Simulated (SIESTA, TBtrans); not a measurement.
# Green-function transport: 5 atomic layers of Ge(001), Ge-terminated, between Pd(100) leads (relaxed at zero bias, lead layers held), part 2 of 2

Aim: how much does the transmission of 5 atomic layers of Ge(001), Ge-terminated, between Pd(100) leads (relaxed at zero bias, lead layers held) hang on the level of theory, and what does each level cost? The current runs along the third cell vector; the first and last atoms are layers of the leads.

SIESTA 5.4.2 and TBtrans 5.4.2; PBE, numerical atomic orbitals (DZP), PseudoDojo norm-conserving files converted to PSML; other levels are named step by step (the session's first sound run).

So far, conductance (G₀): step 5 (transmission at zero bias, case PBE, DZP, periodic) 0.462. Also open channels of the lead: step 5 3.16.

In doubt: a PseudoDojo file used here is known to give poor structures and forces (steps 6, 7), which bears on pressures, cells, forces and phonons.

### 6. Self-consistent junction, 0 V, case basis SZP

This step: PBE, numerical atomic orbitals (SZP), PseudoDojo norm-conserving files converted to PSML; periodic run of the junction (SIESTA 5.4.2).

Changed here: basis SZP. A smaller basis is cheaper as a rule and a larger one more complete; the conductance shows what that is worth. The electrode was run again at this level first.

DEV.fdf reads:

```
SystemLabel DEV
NumberOfAtoms 31
NumberOfSpecies 2
%block ChemicalSpeciesLabel
  1 46 Pd
  2 32 Ge
%endblock ChemicalSpeciesLabel
LatticeConstant 1.0 Ang
%block LatticeVectors
  3.940000 0.000000 0.000000
  0.000000 3.940000 0.000000
  0.000000 0.000000 33.173640
%endblock LatticeVectors
AtomicCoordinatesFormat Ang
%block AtomicCoordinatesAndAtomicSpecies
  0.000000 0.000000 0.985000 1
  1.970000 1.970000 0.985000 1
  1.970000 0.000000 2.955000 1
  0.000000 1.970000 2.955000 1
  0.000000 0.000000 4.925000 1
  1.970000 1.970000 4.925000 1
  1.970000 0.000000 6.895000 1
  0.000000 1.970000 6.895000 1
  -0.000000 0.000000 8.859015 1
  1.970000 1.970000 8.841709 1
  1.970000 0.000000 10.812870 1
  -0.000000 1.970000 10.875653 1
  -0.000000 -0.000000 12.410207 2
  1.970000 0.000000 14.096325 2
  1.970000 1.970000 15.600906 2
  0.000000 1.970000 17.106188 2
  -0.000000 0.000000 18.793237 2
  1.970000 0.000000 20.329048 1
  0.000000 1.970000 20.389132 1
  0.000000 -0.000000 22.340943 1
  1.970000 1.970000 22.358502 1
  1.970000 0.000000 24.321163 1
  0.000000 1.970000 24.307905 1
  0.000000 0.000000 26.278640 1
  1.970000 1.970000 26.278640 1
  1.970000 0.000000 28.248640 1
  0.000000 1.970000 28.248640 1
  0.000000 0.000000 30.218640 1
  1.970000 1.970000 30.218640 1
  1.970000 0.000000 32.188640 1
  0.000000 1.970000 32.188640 1
%endblock AtomicCoordinatesAndAtomicSpecies
XC.Functional GGA
XC.Authors PBE
PAO.BasisSize SZP
PAO.EnergyShift 0.01 Ry
PAO.SplitNorm 0.15
Mesh.Cutoff 300 Ry
ElectronicTemperature 300 K
Spin non-polarized
MaxSCFIterations 200
SCF.MustConverge true
SCF.DM.Tolerance 0.0001
SCF.H.Tolerance 0.001 eV
SCF.Mixer.Method Pulay
SCF.Mixer.Weight 0.05
SCF.Mixer.History 10
WriteMullikenPop 1
%block kgrid.MonkhorstPack
  8 0 0 0.0
  0 8 0 0.0
  0 0 2 0.0
%endblock kgrid.MonkhorstPack
%block TS.Elecs
  Left
  Right
%endblock TS.Elecs
%block TS.Elec.Left
  HS ELEC.TSHS
  DM-init bulk
  chemical-potential Left
  semi-inf-direction -A3
  electrode-position 1
  bulk true
  Eta 0.0001 eV
  Out-of-core true
  tbt.Out-of-core false
%endblock TS.Elec.Left
%block TS.Elec.Right
  HS ELEC.TSHS
  DM-init bulk
  chemical-potential Right
  semi-inf-direction +A3
  electrode-position end -1
  bulk true
  Eta 0.0001 eV
  Out-of-core true
  tbt.Out-of-core false
%endblock TS.Elec.Right
%block TS.ChemPots
  Left
  Right
%endblock TS.ChemPots
%block TS.ChemPot.Left
  mu V/2
  contour.eq
    begin
      C-Left
      T-Left
    end
%endblock TS.ChemPot.Left
%block TS.Contour.C-Left
  part circle
  from -110.0 eV + V/2 to -10 kT + V/2
  points 40
  method g-legendre
%endblock TS.Contour.C-Left
%block TS.Contour.T-Left
  part tail
  from prev to inf
  points 10
  method g-fermi
%endblock TS.Contour.T-Left
%block TS.ChemPot.Right
  mu -V/2
  contour.eq
    begin
      C-Right
      T-Right
    end
%endblock TS.ChemPot.Right
%block TS.Contour.C-Right
  part circle
  from -110.0 eV - V/2 to -10 kT - V/2
  points 40
  method g-legendre
%endblock TS.Contour.C-Right
%block TS.Contour.T-Right
  part tail
  from prev to inf
  points 10
  method g-fermi
%endblock TS.Contour.T-Right
TS.Elecs.Neglect.Principal true
TS.Contours.Eq.Pole 2.5 eV
%block TS.Contours.nEq
  neq
%endblock TS.Contours.nEq
%block TS.Contour.nEq.neq
  part line
  from -|V|/2 - 5 kT to |V|/2 + 5 kT
  delta 0.02 eV
  method mid-rule
%endblock TS.Contour.nEq.neq
Diag.ParallelOverK true
SaveElectrostaticPotential true
DM.UseSaveDM true
SolutionMethod diagon
TS.HS.Save true
```

Launch:

```console
OMP_NUM_THREADS=1 mpirun -n 4 siesta DEV.fdf > szp.scf0.out
```

Elapsed: 3.4 min, on 4 MPI ranks of Arm Neoverse V2, shared host; peak memory 1.3 GiB.

This step gave:

* free energy: -107970.2217 eV
* Fermi energy: -5.489 eV
* orbitals: 408
* lead step: 0.003433 eV

Counted from each run's Fermi level, the end layer's on-site energies lie 0.0034 eV from those of the bulk electrode, a small step on average. The largest force on an atom between the electrode layers is 0.34 eV/Å.

### 7. T(E) at 0 V, case basis SZP

This step: PBE, numerical atomic orbitals (SZP), PseudoDojo norm-conserving files converted to PSML; Hamiltonian of the periodic cell between leads' self-energies (TBtrans 5.4.2).

TBT.fdf reads:

```
TS.Voltage 0 eV
TBT.HS DEV.TSHS
%block TBT.k
  14 0 0 0.0
  0 14 0 0.0
  0 0 1 0.0
%endblock TBT.k
%block TBT.Contour.line
  from -1.02 eV to 1.02 eV
  delta 0.04 eV
  method mid-rule
%endblock TBT.Contour.line
TBT.T.Bulk true
TBT.DOS.Gf true
TBT.T.Eig 0
TBT.Elecs.Eta 0.0001 eV
%include DEV.fdf
```

Launch:

```console
OMP_NUM_THREADS=1 mpirun -n 4 tbtrans TBT.fdf > szp.tbt0.out
```

It took 2.3 min on 4 MPI ranks; peak memory 0.21 GiB.

Numbers from this step:

```
transmission at the Fermi level : 0.4241
open channels of the lead       : 3.078
conductance                     : 0.4323 G₀
conductance per area            : 2.16e14 S/m²
```

One spin. Transmission against energy, zero at the Fermi level:

```tsv
energy (eV)	transmission
-1.000	0.693
-0.920	0.712
-0.880	0.772
-0.800	0.751
-0.720	0.634
-0.600	0.592
-0.520	0.622
-0.440	0.646
-0.320	0.591
-0.240	0.540
-0.160	0.490
-0.040	0.474
0.000	0.424
0.040	0.404
0.160	0.361
0.240	0.341
0.320	0.360
0.440	0.396
0.520	0.370
0.600	0.369
0.680	0.406
0.720	0.383
0.800	0.367
0.920	0.414
1.000	0.440
```

The conductance is 0.432 G0, 6.4 % under that of the case PBE, DZP, periodic. Per area that is a resistance of 0.00463 Ω µm², or 3.98 fΩ m² once the contact resistance of the lead's 3.059 channels (thermal mean) is taken off.

### 8. The ladder of levels

This step: transmission of one junction over levels of basis, functional and code, with cost (SIESTA post-processed).

The levels are set side by side. They share one geometry, unless a row names other leads, so they differ by the settings that each row names.

Times from shared hosts. Ladder, by row:

```tsv
level	program	T at E_F, sum over listed spins	conductance (G0)	r.m.s. of T(E) from the first row	core-minutes, all zero-bias steps
PBE, DZP, periodic	TBtrans	0.458	0.4619	0	58.31
basis SZP	TBtrans	0.4241	0.4323	0.04198	23.36
```

1e-10 stands for smaller values and for energies where a level's lead has no channel. Transmission against energy, zero at the Fermi level:

```tsv
energy (eV)	PBE, DZP, periodic	basis SZP
-1.000	0.703	0.693
-0.960	0.719	0.710
-0.880	0.746	0.772
-0.840	0.801	0.755
-0.800	0.702	0.751
-0.720	0.670	0.634
-0.680	0.697	0.657
-0.640	0.630	0.624
-0.560	0.680	0.616
-0.520	0.644	0.622
-0.440	0.630	0.646
-0.400	0.627	0.613
-0.360	0.635	0.608
-0.280	0.621	0.579
-0.240	0.575	0.540
-0.200	0.567	0.493
-0.120	0.504	0.474
-0.080	0.475	0.469
-0.040	0.495	0.474
0.000	0.458	0.424
0.040	0.431	0.404
0.080	0.452	0.402
0.120	0.451	0.366
0.200	0.348	0.330
0.240	0.336	0.341
0.280	0.358	0.343
0.360	0.402	0.371
0.400	0.401	0.384
0.440	0.385	0.396
0.520	0.387	0.370
0.560	0.399	0.362
0.640	0.439	0.389
0.680	0.422	0.406
0.720	0.414	0.383
0.800	0.440	0.367
0.840	0.442	0.405
0.880	0.458	0.413
0.960	0.488	0.444
1.000	0.495	0.440
```

### 9. What came out

```json
{
 "conductance, PBE, DZP, periodic": "0.462 G₀",
 "conductance, basis SZP": "0.432 G₀",
 "largest force component left on a free atom in the relaxation shown, at its settings": "0.0870 eV/Å"
}
```

In words: The conductance is 0.462 G0 by PBE, DZP, periodic and spans 0.432 (basis SZP) to 0.462 G0 (PBE, DZP, periodic) over the 2 levels of the ladder counted here; side tests aren't counted. So the choice hardly matters here. In the case PBE, DZP, periodic the junction passes 14 % of what the lead's channels allow. Among rungs that give a conductance the cost spans 23 to 58 core-minutes on shared hosts, where costs within about 30 % count as alike and the number of cycles enters too; among the ladder's rungs the cheapest within 10 % of the conductance by PBE, DZP, periodic is basis SZP, a match at the Fermi level that need not hold over the whole curve. In the case basis SZP T(E) doesn't run one way near the Fermi level; it lies from 0.40 to 0.47 within 0.08 eV. The transverse mesh and the energy step were not refined, so the conductance is not shown to be converged. The barrier is strained to the lead's lattice, with one termination and registry; semilocal functionals give it too small a gap. Of the session's 8 records, 1 is not shown: repeated electrode runs and relaxations, cycles of the same form as earlier ones, some side tests of settings, or summaries that rest on unsound runs.

[Logs are printed without paths, hosts, clocks, repeated set-up lines and the standing remarks that a program may print on its own settings, such as how far it seeks lower states.]

[Hosts, paths, dates, database ids (printed as entryN), source tags and the programs' standing remarks are cut or masked in the printed files.]
